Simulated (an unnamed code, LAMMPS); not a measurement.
# How settings change the result for amorphous 30In2O3-70HfO2 (mol %) (83 atoms), part 2 of 3

One fixed geometry of amorphous 30In2O3-70HfO2 (mol %) (83 atoms) is solved on a ladder of settings. A setting counts as converged where the r.m.s. difference of forces stays under 1 % of the r.m.s. force.

unnamed code; Kohn-Sham DFT, PBE, PAW (set soft_2), plane waves.

The cell: 14 In, 16 Hf and 53 O. The quench rate of 200 K/ps far exceeds what a furnace or splat quench reaches. The network of bonds at the start is that of the classical potential that made the cell. Only the Γ point is sampled in the main run, in a cell whose shortest periodic width is 10 Å. The levels lack spin–orbit coupling.

So far. Step 3 (Plane-wave single point): The r.m.s. force component of 0.53 eV/Å and the pressure of -7.3 GPa set the scale for the differences below.

## (4) Cutoff 200 eV

A lower cutoff means fewer plane waves; the question is what that does to the forces. It goes from 420 to 200 eV.

input.yaml

```yaml
crystal:
  lattice:
    - [10.47608, 0.0, 0.0]
    - [0.0, 10.47608, 0.0]
    - [0.0, 0.0, 10.47608]
  atoms:
    [... the 83 atom lines of step 3 ...]
kpoints:
  mp_grid: { grid: [1, 1, 1] }
hamiltonian:
  xc: pbe
scf:
  occupations: { method: fermi_dirac, width: 0.05 }
output:
  forces: true
  stress: true
  populations: intrinsic
  dos:
    method: { smearing: { sigma: 0.1 } }
    de: 0.1
    projected: { site_lists: { Hf: [Hf], In: [In], O: [O] } }
  eigenvalues: true
basis:
  ecutwfc: "200 eV"
```

Started as:

```sh
dft run input.yaml --threads 4 --pin off --max-ram 15872MiB --backend cpu --events-out ev --progress --plain --runs-dir out
```

Numbers of over 12 decimals in the logs are rounded to 6 here.

Output:

```text
Warning: basis.ecutwfc = 200 eV is below the records' recommended 420 eV, and the density's cutoff is lower with it unless basis.ecutrho_ratio is high enough to keep the records' density cutoff: compare with a run at a higher cutoff
[...]
Crystal: 83 atoms, lattice volume = 1149.731 Å³
Basis set: ecut = 200 eV, 7249 PW (Γ), exchange–correlation on 100×100×100 points (8 copies of the dense FFT grid, shifted against one another)
Bands: 550, of which v1, the nominal top of the filled ones, is band 458 counted from 1 (457 counted from 0)
Symmetry: 1 space group operations
[...]
k-points: 1
[...]
SCF iter   1: F=—  HF=-359547.341122 eV  |F-HF|=—  |Δ(HF+E_count)|=         —  Δρ=1.54e-1  dr2=1.25e2  ethr=1.77e-3  ⟨swp⟩=5.0  Hψ=1684  notcnv=0  defer=29
[...]
SCF iter  12: F=-359479.907602 eV  HF=-359479.907602 eV  |F-HF|=2.03e-8  |Δ(HF+E_count)|=   8.43e-8  Δρ=2.49e-6  dr2=5.27e-8  ethr=1.09e-11  ⟨swp⟩=9.0  Hψ=2273  notcnv=0
SCF 1 converged in 12 iterations: F = -359479.907602 eV  dr2 = 5.27e-8
[...]
SCF converged after 12 iterations
Free energy (F): -359479.907602 eV
[...]
Internal energy: -359479.907596 eV  (E = F + TS)
E sigma→0 (E₀):  -359479.907599 eV
Entropy (-TS):   -0.000007 eV (-0.000 meV/atom)
Fermi energy:    10.741117 eV
[...]
--- Forces (eV/Å), atoms counted from 1 ---
  atom   1  In    -0.82702337    -1.09591102     0.08787491
  atom   2  In     1.02025400    -0.20989506    -1.03540391
  atom   3  In     1.00026074    -0.31645350    -2.02801231
  atom   4  In     0.20823570     0.50651241     0.15691501
  atom   5  In     0.93959130     1.24240648    -0.33416450
  atom   6  In    -0.27761513    -0.42019229    -0.82235775
  atom   7  In    -0.12465816    -0.16687413     0.71960535
  atom   8  In    -1.55746279    -0.79701684    -1.53177127
  atom   9  In     0.38292784    -0.12299614     0.13289160
  atom  10  In     0.12780606     1.01926668    -0.63839282
  atom  11  In    -0.71070440    -0.74198791     0.20030634
  atom  12  In    -0.42206324    -1.69181233     0.26055224
  atom  13  In    -0.55267617     1.63271554     0.06011933
  atom  14  In     0.92249232    -0.48325879     0.15305554
[...]
atom  82  O      1.84128520    -0.02501095     0.64760317
  atom  83  O     -1.28860601     0.53465418    -1.44674497
  max |Σ_I F_I| component: 3.46e-3 eV/Å
--- Stress (GPa, compression-positive) ---
       -0.659705      -0.501571      -1.297338
       -0.501571      -3.184406      -0.344184
       -1.297338      -0.344184       0.860428
  P = ⅓ Tr σ = -0.9946 GPa (-9.946 kbar)
--- Band table (eV) ---
[...]
--- intrinsic populations: 83 sites ---
  site symbol       q [e]
     0     In     11.8124
     1     In     11.8453
     2     In     11.8375
[...]
82      O      6.7517
  spilling = 0.000000 (of n_electrons = 916.000000)
```

It took 18 s on 4 threads of Arm Neoverse V1, shared host; peak memory 0.94 GiB.

The program notes that the cutoff lies under the one recommended for these potentials.

Forces differ from the reference by 537 meV/Å r.m.s., 102 % of their size, far over a tolerance of 1 %; the energy by +6950 meV/atom, the pressure by +6.3 GPa and the gap by -0.52 eV. The setting is coarser than the default on purpose.

## (5) Cutoff 350 eV

A lower cutoff means fewer plane waves; the question is what that does to the forces. It goes from 420 to 350 eV.

input.yaml, the sections that differ from step 4:

```yaml
output:
  forces: true
  stress: true
  populations: true
  dos:
    method: { smearing: { sigma: 0.15 } }
    de: 0.1
    projected: { site_lists: { Hf: [Hf], In: [In], O: [O] } }
  eigenvalues: true
basis:
  ecutwfc: "350 eV"
# crystal, kpoints, hamiltonian, scf: as in step 4
```

Output:

```text
[...]
Crystal: 83 atoms, lattice volume = 1149.731 Å³
Basis set: ecut = 350 eV, 17071 PW (Γ), exchange–correlation on 128×128×128 points (8 copies of the dense FFT grid, shifted against one another)
Bands: 550, of which v1, the nominal top of the filled ones, is band 458 counted from 1 (457 counted from 0)
Symmetry: 1 space group operations
[...]
k-points: 1
[...]
SCF iter   1: F=—  HF=-360051.751711 eV  |F-HF|=—  |Δ(HF+E_count)|=         —  Δρ=6.05e-3  dr2=2.12e-1  ethr=1.77e-3  ⟨swp⟩=5.0  Hψ=1687  notcnv=0  defer=37
[...]
SCF iter  10: F=—  HF=-360051.789622 eV  |F-HF|=—  |Δ(HF+E_count)|=   6.35e-8  Δρ=3.74e-6  dr2=1.87e-7  ethr=8.45e-11  ⟨swp⟩=2.0  Hψ=916  notcnv=0  defer=85
SCF iter  11: F=-360051.789622 eV  HF=-360051.789622 eV  |F-HF|=1.90e-8  |Δ(HF+E_count)|=   6.47e-8  Δρ=1.26e-6  dr2=3.18e-8  ethr=1.09e-11  ⟨swp⟩=11.0  Hψ=2149  notcnv=0
SCF 1 converged in 11 iterations: F = -360051.789622 eV  dr2 = 3.18e-8
[...]
SCF converged after 11 iterations
Free energy (F): -360051.789622 eV
[...]
Internal energy: -360051.789622 eV  (E = F + TS)
E sigma→0 (E₀):  -360051.789622 eV
Entropy (-TS):   -0.000000 eV (-0.000 meV/atom)
Fermi energy:    10.837112 eV
[...]
Σ components = -360051.789622   (vs F -360051.789622, Δ=0.00e0)
--- Forces (eV/Å), atoms counted from 1 ---
  atom   1  In     0.34280780     0.20031189     0.10166751
  atom   2  In     0.49121975    -0.25000313    -0.49374284
  atom   3  In     0.12815073    -0.15350440    -0.72741476
  atom   4  In    -0.08296362     0.34079225     0.33505200
[...]
atom  83  O     -0.74231667     0.32055441    -0.16926034
  max |Σ_I F_I| component: 8.20e-5 eV/Å
--- Stress (GPa, compression-positive) ---
       -7.817425      -0.817464      -1.710054
       -0.817464      -8.990964      -0.047315
       -1.710054      -0.047315      -5.684577
  P = ⅓ Tr σ = -7.4977 GPa (-74.977 kbar)
--- Band table (eV) ---
[...]
--- Löwdin populations: 83 sites ---
  site symbol       q [e]
     0     In     11.8274
     1     In     11.8499
     2     In     11.8412
[...]
82      O      6.7037
  spilling = 0.002838 (of n_electrons = 916.000000)
```

Elapsed: 28 s, on 4 threads; peak memory 1.5 GiB.

Forces differ from the reference by 12 meV/Å r.m.s., 2.2 % of their size, over a tolerance of 1 %; the energy by +60 meV/atom, the pressure by -0.16 GPa and the gap by -0.0077 eV.

## (6) Functional revPBE

This functional strengthens the gradient correction of exchange, which tends to weaken binding against PBE.

This step: Kohn-Sham DFT, revPBE, PAW (set soft_2), plane waves (unnamed code).

input.yaml, the sections that differ from step 5:

```yaml
hamiltonian:
  xc: revpbe
output:
  forces: true
  stress: true
  populations: true
  dos:
    method: { smearing: { sigma: 0.1 } }
    de: 0.1
    projected: { site_lists: { Hf: [Hf], In: [In], O: [O] } }
  eigenvalues: true
# crystal, kpoints, scf: as in step 5
# basis: removed
```

Output:

```text
[...]
Crystal: 83 atoms, lattice volume = 1149.731 Å³
Basis set: ecut = 420 eV, 22575 PW (Γ), exchange–correlation on 144×144×144 points (8 copies of the dense FFT grid, shifted against one another)
Bands: 550, of which v1, the nominal top of the filled ones, is band 458 counted from 1 (457 counted from 0)
Symmetry: 1 space group operations
[...]
k-points: 1
[...]
SCF iter   1: F=—  HF=-360348.812106 eV  |F-HF|=—  |Δ(HF+E_count)|=         —  Δρ=5.63e-3  dr2=4.15e-1  ethr=1.77e-3  ⟨swp⟩=5.0  Hψ=1746  notcnv=0  defer=69
[...]
SCF iter  10: F=—  HF=-360348.756558 eV  |F-HF|=—  |Δ(HF+E_count)|=   1.12e-6  Δρ=5.58e-6  dr2=3.94e-7  ethr=2.03e-10  ⟨swp⟩=2.0  Hψ=905  notcnv=0  defer=85
SCF iter  11: F=-360348.756558 eV  HF=-360348.756558 eV  |F-HF|=1.09e-7  |Δ(HF+E_count)|=   2.73e-7  Δρ=2.08e-6  dr2=7.24e-8  ethr=1.09e-11  ⟨swp⟩=11.0  Hψ=2394  notcnv=0
SCF 1 converged in 11 iterations: F = -360348.756558 eV  dr2 = 7.24e-8
[...]
SCF converged after 11 iterations
Free energy (F): -360348.756558 eV
[...]
Internal energy: -360348.756558 eV  (E = F + TS)
E sigma→0 (E₀):  -360348.756558 eV
Entropy (-TS):   -0.000000 eV (-0.000 meV/atom)
Fermi energy:    11.008611 eV
[...]
Σ components = -360348.756558   (vs F -360348.756558, Δ=0.00e0)
--- Forces (eV/Å), atoms counted from 1 ---
  atom   1  In     0.33242818     0.18689434     0.10637677
  atom   2  In     0.52322817    -0.26370924    -0.52109272
  atom   3  In     0.15386341    -0.16511772    -0.81064031
  atom   4  In    -0.08431961     0.34748813     0.34775212
[...]
atom  83  O     -0.68742854     0.30564343    -0.20400800
  max |Σ_I F_I| component: 1.56e-4 eV/Å
--- Stress (GPa, compression-positive) ---
       -4.818629      -0.804144      -1.691173
       -0.804144      -6.068156      -0.121559
       -1.691173      -0.121559      -2.770515
  P = ⅓ Tr σ = -4.5524 GPa (-45.524 kbar)
--- Band table (eV) ---
[...]
--- Löwdin populations: 83 sites ---
  site symbol       q [e]
     0     In     11.8129
     1     In     11.8353
     2     In     11.8256
[...]
82      O      6.7085
  spilling = 0.002955 (of n_electrons = 916.000000)
```

The job ended after 37 s (4 threads; peak memory 1.9 GiB; 2.3 min of CPU time).

Forces differ from the reference by 26 meV/Å r.m.s., 4.9 % of their size; the pressure by +2.8 GPa and the gap by +0.080 eV.

## (7) Accuracy high

The program's preset is set to high. The cutoff stays at 420 eV, so this doesn't test the plane-wave basis.

This step: Kohn-Sham DFT, PBE, PAW (set soft_2), plane waves (unnamed code).

Edit input.yaml of step 6 so:

```diff
@@ -10,3 +10,3 @@
 hamiltonian:
-  xc: revpbe
+  xc: pbe
 scf:
@@ -22 +22,2 @@
   eigenvalues: true
+accuracy: high
```

Output:

```text
[...]
Crystal: 83 atoms, lattice volume = 1149.731 Å³
Basis set: ecut = 420 eV, 22575 PW (Γ), exchange–correlation on 162×162×162 points (8 copies of the dense FFT grid, shifted against one another)
Bands: 550, of which v1, the nominal top of the filled ones, is band 458 counted from 1 (457 counted from 0)
Symmetry: 1 space group operations
[...]
k-points: 1
[...]
SCF iter   1: F=—  HF=-360056.766805 eV  |F-HF|=—  |Δ(HF+E_count)|=         —  Δρ=3.66e-3  dr2=1.91e-1  ethr=1.77e-3  ⟨swp⟩=5.0  Hψ=1738  notcnv=0  defer=66
[...]
SCF iter  12: F=—  HF=-360056.745820 eV  |F-HF|=—  |Δ(HF+E_count)|=   2.99e-8  Δρ=1.22e-6  dr2=1.66e-8  ethr=4.08e-12  ⟨swp⟩=2.0  Hψ=858  notcnv=0
SCF iter  13: F=-360056.745820 eV  HF=-360056.745820 eV  |F-HF|=6.98e-10  |Δ(HF+E_count)|=   1.75e-9  Δρ=2.14e-7  dr2=8.54e-10  ethr=1.00e-12  ⟨swp⟩=3.0  Hψ=1870  notcnv=0
SCF 1 converged in 13 iterations: F = -360056.745820 eV  dr2 = 8.54e-10
[...]
SCF converged after 13 iterations
Free energy (F): -360056.745820 eV
[...]
Internal energy: -360056.745820 eV  (E = F + TS)
E sigma→0 (E₀):  -360056.745820 eV
Entropy (-TS):   -0.000000 eV (-0.000 meV/atom)
Fermi energy:    10.840317 eV
[...]
Σ components = -360056.745820   (vs F -360056.745820, Δ=0.00e0)
--- Forces (eV/Å), atoms counted from 1 ---
  atom   1  In     0.33836784     0.18824842     0.09912084
  atom   2  In     0.49340063    -0.25143929    -0.49814391
  atom   3  In     0.13515254    -0.15572365    -0.73735774
  atom   4  In    -0.07899676     0.34127685     0.33756930
[...]
atom  83  O     -0.72456720     0.32276776    -0.16353271
  max |Σ_I F_I| component: 6.80e-6 eV/Å
--- Stress (GPa, compression-positive) ---
       -7.627037      -0.822149      -1.717439
       -0.822149      -8.840059      -0.056356
       -1.717439      -0.056356      -5.556127
  P = ⅓ Tr σ = -7.3411 GPa (-73.411 kbar)
--- Band table (eV) ---
[...]
--- Löwdin populations: 83 sites ---
  site symbol       q [e]
     0     In     11.8320
     1     In     11.8541
     2     In     11.8453
[...]
82      O      6.6996
  spilling = 0.002948 (of n_electrons = 916.000000)
```

Elapsed: 42 s, on 4 threads; peak memory 2 GiB.

Forces differ from the reference by 0.01 meV/Å r.m.s., 0.0019 % of their size, well within a tolerance of 1 %.

## (8) Functional r2SCAN (500 eV)

The meta-GGA r2SCAN uses the kinetic energy density as well as the density and its gradient. Besides, the cutoff goes from 420 to 500 eV.

This step: Kohn-Sham DFT, r2SCAN, PAW (set soft_2), plane waves (unnamed code).

input.yaml, the sections that differ from step 7:

```yaml
hamiltonian:
  xc: r2scan
output:
  forces: true
  stress: true
  populations: intrinsic
  dos:
    method: { smearing: { sigma: 0.08 } }
    de: 0.1
    projected: { site_lists: { Hf: [Hf], In: [In], O: [O] } }
  eigenvalues: true
# crystal, kpoints, scf: as in step 7
# accuracy: removed
```

Output:

```text
[...]
Crystal: 83 atoms, lattice volume = 1149.731 Å³
Basis set: ecut = 500 eV, 29039 PW (Γ), exchange–correlation on 320×320×320 points (64 copies of the dense FFT grid, shifted against one another)
Bands: 550, of which v1, the nominal top of the filled ones, is band 458 counted from 1 (457 counted from 0)
Symmetry: 1 space group operations
[...]
k-points: 1
[...]
SCF iter   1: F=—  HF=-360515.690576 eV  |F-HF|=—  |Δ(HF+E_count)|=         —  Δρ=1.22e-2  dr2=1.65e0  dr2_τ=4.15e0  ethr=1.77e-3  ⟨swp⟩=5.0  Hψ=1772  notcnv=0  defer=80
[...]
SCF iter  10: F=—  HF=-360516.501631 eV  |F-HF|=—  |Δ(HF+E_count)|=   1.93e-7  Δρ=3.31e-6  dr2=1.35e-7  dr2_τ=1.66e-8  ethr=8.84e-11  ⟨swp⟩=2.0  Hψ=924  notcnv=0  defer=84
SCF iter  11: F=-360516.501632 eV  HF=-360516.501632 eV  |F-HF|=2.27e-9  |Δ(HF+E_count)|=   3.63e-8  Δρ=1.39e-6  dr2=2.77e-8  dr2_τ=1.70e-9  ethr=1.09e-11  ⟨swp⟩=11.0  Hψ=2365  notcnv=0
SCF 1 converged in 11 iterations: F = -360516.501632 eV  dr2 = 2.77e-8
[...]
SCF converged after 11 iterations
Free energy (F): -360516.501632 eV
[...]
Internal energy: -360516.501632 eV  (E = F + TS)
E sigma→0 (E₀):  -360516.501632 eV
Fermi energy:    10.727116 eV
[...]
Σ components = -360516.501632   (vs F -360516.501632, Δ=0.00e0)
--- Forces (eV/Å), atoms counted from 1 ---
  atom   1  In     0.38312869     0.23196627     0.10332623
  atom   2  In     0.43746084    -0.28075109    -0.44778536
  atom   3  In     0.09618497    -0.13788754    -0.53222830
  atom   4  In    -0.08316462     0.30763278     0.32160105
[...]
atom  83  O     -0.79562073     0.33264636    -0.03517650
  max |Σ_I F_I| component: 1.52e-4 eV/Å
--- Stress (GPa, compression-positive) ---
      -12.924629      -0.933469      -1.894751
       -0.933470     -14.109262       0.084292
       -1.894750       0.084291     -10.687483
  P = ⅓ Tr σ = -12.5738 GPa (-125.738 kbar)
--- Band table (eV) ---
[...]
--- intrinsic populations: 83 sites ---
  site symbol       q [e]
     0     In     11.7600
     1     In     11.7796
     2     In     11.7644
[...]
82      O      6.7931
  spilling = 0.000000 (of n_electrons = 916.000000)
```

The job ended after 73 s (4 threads; peak memory 3.7 GiB; 4.7 min of CPU time).

Forces differ from the reference by 65 meV/Å r.m.s., 12 % of their size; the pressure by -5.2 GPa and the gap by +0.47 eV. It took 73 s and 11 cycles; the reference's time can't be set against it, since the two runs asked for unlike analyses.

## (9) Functional RPBE

This functional strengthens the gradient correction of exchange, which tends to weaken binding against PBE.

This step: Kohn-Sham DFT, RPBE, PAW (set soft_2), plane waves (unnamed code).

input.yaml, the sections that differ from step 8:

```yaml
hamiltonian:
  xc: rpbe
output:
  forces: true
  stress: true
  populations: true
  dos:
    method: { smearing: { sigma: 0.15 } }
    de: 0.1
    projected: { site_lists: { Hf: [Hf], In: [In], O: [O] } }
  eigenvalues: true
# crystal, kpoints, scf: as in step 8
```

Output:

```text
[...]
Crystal: 83 atoms, lattice volume = 1149.731 Å³
Basis set: ecut = 420 eV, 22575 PW (Γ), exchange–correlation on 144×144×144 points (8 copies of the dense FFT grid, shifted against one another)
Bands: 550, of which v1, the nominal top of the filled ones, is band 458 counted from 1 (457 counted from 0)
Symmetry: 1 space group operations
[...]
k-points: 1
[...]
SCF iter   1: F=—  HF=-360465.960715 eV  |F-HF|=—  |Δ(HF+E_count)|=         —  Δρ=6.68e-3  dr2=5.66e-1  ethr=1.77e-3  ⟨swp⟩=5.0  Hψ=1745  notcnv=0  defer=69
[...]
SCF iter  10: F=—  HF=-360465.875344 eV  |F-HF|=—  |Δ(HF+E_count)|=   1.37e-6  Δρ=6.26e-6  dr2=4.68e-7  ethr=2.29e-10  ⟨swp⟩=2.0  Hψ=859  notcnv=0  defer=85
SCF iter  11: F=-360465.875344 eV  HF=-360465.875344 eV  |F-HF|=1.20e-7  |Δ(HF+E_count)|=   2.70e-7  Δρ=2.08e-6  dr2=7.23e-8  ethr=1.09e-11  ⟨swp⟩=9.0  Hψ=2525  notcnv=0
SCF 1 converged in 11 iterations: F = -360465.875344 eV  dr2 = 7.23e-8
[...]
SCF converged after 11 iterations
Free energy (F): -360465.875344 eV
[...]
Internal energy: -360465.875344 eV  (E = F + TS)
E sigma→0 (E₀):  -360465.875344 eV
Entropy (-TS):   -0.000000 eV (-0.000 meV/atom)
Fermi energy:    11.066613 eV
[...]
Σ components = -360465.875344   (vs F -360465.875344, Δ=0.00e0)
--- Forces (eV/Å), atoms counted from 1 ---
  atom   1  In     0.33095433     0.18727127     0.10988875
  atom   2  In     0.53431752    -0.26801108    -0.53133394
  atom   3  In     0.15891069    -0.16704721    -0.84108883
  atom   4  In    -0.08887713     0.35141501     0.35119185
[...]
atom  83  O     -0.67374810     0.29928099    -0.21988105
  max |Σ_I F_I| component: 1.61e-4 eV/Å
--- Stress (GPa, compression-positive) ---
       -3.792690      -0.796861      -1.680508
       -0.796861      -5.054972      -0.150633
       -1.680508      -0.150633      -1.750944
  P = ⅓ Tr σ = -3.5329 GPa (-35.329 kbar)
--- Band table (eV) ---
[...]
--- Löwdin populations: 83 sites ---
  site symbol       q [e]
     0     In     11.8062
     1     In     11.8285
     2     In     11.8186
[...]
82      O      6.7118
  spilling = 0.002956 (of n_electrons = 916.000000)
```

It took 36 s on 4 threads; peak memory 1.9 GiB; 2.3 min of CPU time.

Forces differ from the reference by 35 meV/Å r.m.s., 6.7 % of their size; the pressure by +3.8 GPa and the gap by +0.11 eV.

(Part 2 of 3 ends here.)

[Logs are printed without paths, hosts, clocks, repeated set-up lines and the standing remarks that a program may print on its own settings, such as how far it seeks lower states.]

[Hosts, paths, dates, database ids (printed as entryN), source tags and the programs' standing remarks are cut or masked in the printed files.]
